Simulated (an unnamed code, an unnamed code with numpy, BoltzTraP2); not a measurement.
# Strain and the band edges of GeF2 (invented, started as CdI2), part 2 of 2

What does a small strain do to the gap and valleys of GeF2 (invented, started as CdI2)? The cell was relaxed beforehand at this level; its volume lies 6.6 % over that of the starting entry.

unnamed code; DFT LDA, scalar-relativistic, plane waves, PAW.

So far. Step 5 (Strained cell: uniform, -0.5 %): The pressure is 0.83 GPa.

**8. Strained cell: along z, +0.5 %**

A stretch along z gives the potentials and stresses for that axis.

The cell differs from the one that the last finished run ended in (a 3.509 → 3.526 Å, c 3.842 → 3.861 Å; other edges change by under 0.2 %).

input.yaml reads:

```yaml
crystal:
  lattice:
    - [3.5262823959, 0.0, 0.0]
    - [-1.7631411979, 3.0538501357, 0.0]
    - [0.0, 0.0, 3.8612756942]
  atoms:
    - { symbol: Ge, position: [0.0, 0.0, 0.0] }
    - { symbol: F, position: [0.3333333333, 0.6666666667, 0.2404196926] }
    - { symbol: F, position: [0.6666666667, 0.3333333333, 0.7595803074] }
kpoints:
  mp_grid: { grid: [9, 9, 6] }
hamiltonian:
  xc: lda
scf:
  occupations: { method: gaussian, width: 0.01 }
  n_extra_bands: 6
output:
  forces: true
  stress: true
  eigenvalues: true
  eigenstates: { kpoints: [[0.0, 0.0, 0.5], [0.333333333, 0.333333333, 0.5]] }
  write_potential: true
  volumetric_format: npy
relax:
  adjacent_minimum: "off"
  f_tol: 0.002
  max_steps: 30
```

Started as:

```
$ dft run input.yaml --threads 2 --pin off --max-ram 5120MiB --backend cpu --events-out ev --progress --plain --runs-dir out
```

Numbers of over 12 decimals in the logs are rounded to 6 here.

The program printed:

```text
[...]
Crystal: 3 atoms, lattice volume = 41.581 Å³
Basis set: ecut = 420 eV, 811 PW (Γ)
Bands: 20, of which v1, the nominal top of the filled ones, is band 14 counted from 1 (13 counted from 0)
Symmetry: 12 space group operations
[...]
k-points: 62 of 486
[...]
k-point 61: bands = [... 10 lower, 0.0480, 1.9849, 1.9849, 4.9308, 8.7491, 10.8032, 10.8032, 15.8261, ... 2 higher]
--- Relaxed structure (3 steps of the walk, 3 accepted, 0 SCFs on fresh bases) ---
  F+E_penalty+E_count = -5803.05220626 eV   max|allowed force component| = 3.535e-6 eV/Å
  atoms:
    - { symbol: Ge, position: [0, 0, 0.0] }
    - { symbol: F, position: [0.333333, 0.666667, 0.239549] }
    - { symbol: F, position: [0.666667, 0.333333, 0.760451] }
[key lines of the parts left out:]
SCF converged after 4 iterations
Free energy (F): -5803.052206 eV
Fermi energy:    5.785501 eV
P = ⅓ Tr σ = -0.1078 GPa (-1.078 kbar)
```

Run time: 4.4 s. Hardware: 2 threads of Arm Neoverse V1, shared host; peak memory 0.33 GiB; 8.4 s of CPU time.

From the run's Fermi level; bands 1 to 14 are filled. Levels at the listed points:

```tsv
k1	k2	k3	band 12 (eV)	band 13 (eV)	band 14 (eV)	band 15 (eV)	band 16 (eV)	band 17 (eV)
0	0	0.5	-4.885	-4.885	-2.278	0.8546	5.391	5.391
0.3333	0.3333	0.5	-3.801	-3.801	-0.8547	2.964	5.018	5.018
```

**9. Strained cell: along z, -0.5 %**

The same strain reversed: the difference of the two runs gives the linear term.

The cell differs from the one that the last finished run ended in (c 3.861 → 3.823 Å).

input.yaml, as its differences from that of step 8:

```diff
@@ -4,3 +4,3 @@
     - [-1.7631411979, 3.0538501357, 0.0]
-    - [0.0, 0.0, 3.8612756942]
+    - [0.0, 0.0, 3.8228550405]
   atoms:
```

The program printed:

```text
[...]
Crystal: 3 atoms, lattice volume = 41.167 Å³
Basis set: ecut = 420 eV, 799 PW (Γ)
Bands: 20, of which v1, the nominal top of the filled ones, is band 14 counted from 1 (13 counted from 0)
Symmetry: 12 space group operations
[...]
k-points: 62 of 486
[...]
k-point 61: bands = [... 10 lower, 0.1308, 2.1112, 2.1112, 5.0585, 8.8209, 10.9392, 10.9392, 15.9989, ... 2 higher]
--- Relaxed structure (3 steps of the walk, 3 accepted, 0 SCFs on fresh bases) ---
  F+E_penalty+E_count = -5803.05234581 eV   max|allowed force component| = 2.132e-6 eV/Å
  atoms:
    - { symbol: Ge, position: [0, 0, 0] }
    - { symbol: F, position: [0.333333, 0.666667, 0.241273] }
    - { symbol: F, position: [0.666667, 0.333333, 0.758727] }
[key lines of the parts left out:]
SCF converged after 4 iterations
Free energy (F): -5803.052346 eV
Fermi energy:    5.898613 eV
P = ⅓ Tr σ = 0.1080 GPa (1.080 kbar)
```

Elapsed: 4.5 s, on 2 threads; peak memory 0.33 GiB.

From the run's Fermi level; bands 1 to 14 are filled. Levels at the listed points:

```tsv
k1	k2	k3	band 12 (eV)	band 13 (eV)	band 14 (eV)	band 15 (eV)	band 16 (eV)	band 17 (eV)
0	0	0.5	-4.883	-4.883	-2.244	0.84	5.397	5.397
0.3333	0.3333	0.5	-3.787	-3.787	-0.8401	2.922	5.041	5.041
```

**10. Deformation potentials**

Levels of different cells share no zero. Differences between bands need none; single edges are taken against the potential at the nuclei and a deep semicore band.

This step: DFT LDA, scalar-relativistic, plane waves, PAW (unnamed code with numpy post-processing).

Numbers from this step:

```
conduction volume potential             : 0.098 eV, from the deepest semicore band
valence volume potential                : -1.948 eV, from the deepest semicore band
longitudinal constants                  : 124.8, 124.8, 20.3 GPa, along x, y and z of the run's Cartesian frame, ions relaxed
modulus for uniform scaling (Voigt)     : 53.4 GPa
bulk modulus                            : 20.3 GPa
volume deformation potential of the gap : 2.046 eV, dE_gap/dlnV
pressure coefficient of the gap         : -146.1 meV/GPa
```

Central differences at +-0.005; hydro per unit volume strain; mean over a degenerate set; potential at the nuclei: smooth potential under a Gaussian of 0.2 Å, mean over atoms; neither reference gives absolute potentials. Deformation, by row:

```tsv
strain	band	point	kx (Å⁻¹)	ky (Å⁻¹)	kz (Å⁻¹)	dE/d(strain), from the electrostatic potential at the nuclei (eV)	the same from the deepest semicore band (eV)	lowest branch less the mean (eV)	highest branch less the mean (eV)
hydro	conduction	A	0	0	-0.818	-1.441	0.098	-	-
hydro	valence	H	-1.188	0	-0.818	-3.487	-1.948	-	-
xx	conduction	A	0	0	-0.818	-2.948	-0.759	-	-
xx	valence	H	-1.188	0	-0.818	-4.556	-2.366	-	-
zz	conduction	A	0	0	-0.818	1.599	1.835	-	-
zz	valence	H	-1.188	0	-0.818	-1.322	-1.086	-	-
```

One per cent more volume, by uniform scaling, moves the gap of 1.70 eV by +20 meV.

**11. Outcome**

| Property | Result |
| --- | --- |
| conduction volume potential | 0.098 eV, from the deepest semicore band |
| valence volume potential | -1.948 eV, from the deepest semicore band |
| longitudinal constants | 124.8, 124.8, 20.3 GPa, along x, y and z of the run's Cartesian frame, ions relaxed |
| modulus for uniform scaling (Voigt) | 53.4 GPa |
| bulk modulus | 20.3 GPa |
| volume deformation potential of the gap | 2.046 eV, dE_gap/dlnV |
| pressure coefficient of the gap | -146.1 meV/GPa |

In words: The gap changes by 2.05 eV per unit of uniform volume strain, and by -146 meV per GPa of hydrostatic pressure. Uniform shrinking of the cell narrows the gap. Pressure strains the axes unevenly, the soft one most, so the pressure coefficient follows from the strain along each axis and is not the volume potential over the bulk modulus. Differences between bands need no reference. Shifts of a single edge depend on the reference, and neither one used here is absolute. Spin–orbit coupling is left out, which can shift and split bands of the heavier elements. The structure was built on a prototype and is not known to exist; its stability against other structures was not tested. A zone-centre mode is imaginary: this structure is unstable and would distort. Heavy hole masses rest on level differences of a few meV, which the changing plane-wave count disturbs at this cutoff; they can be off by a quarter. Below cubic symmetry pressure strains the axes unequally, so the pressure coefficient is built from the potentials along the axes and differs from −a/B.

[Launcher and loader lines and one remark on files are left out of these logs.]

[Logs are printed without paths, hosts, clocks, repeated set-up lines and the standing remarks that a program may print on its own settings, such as how far it seeks lower states.]

[Hosts, paths, dates, database ids (printed as entryN), source tags and the programs' standing remarks are cut or masked in the printed files.]
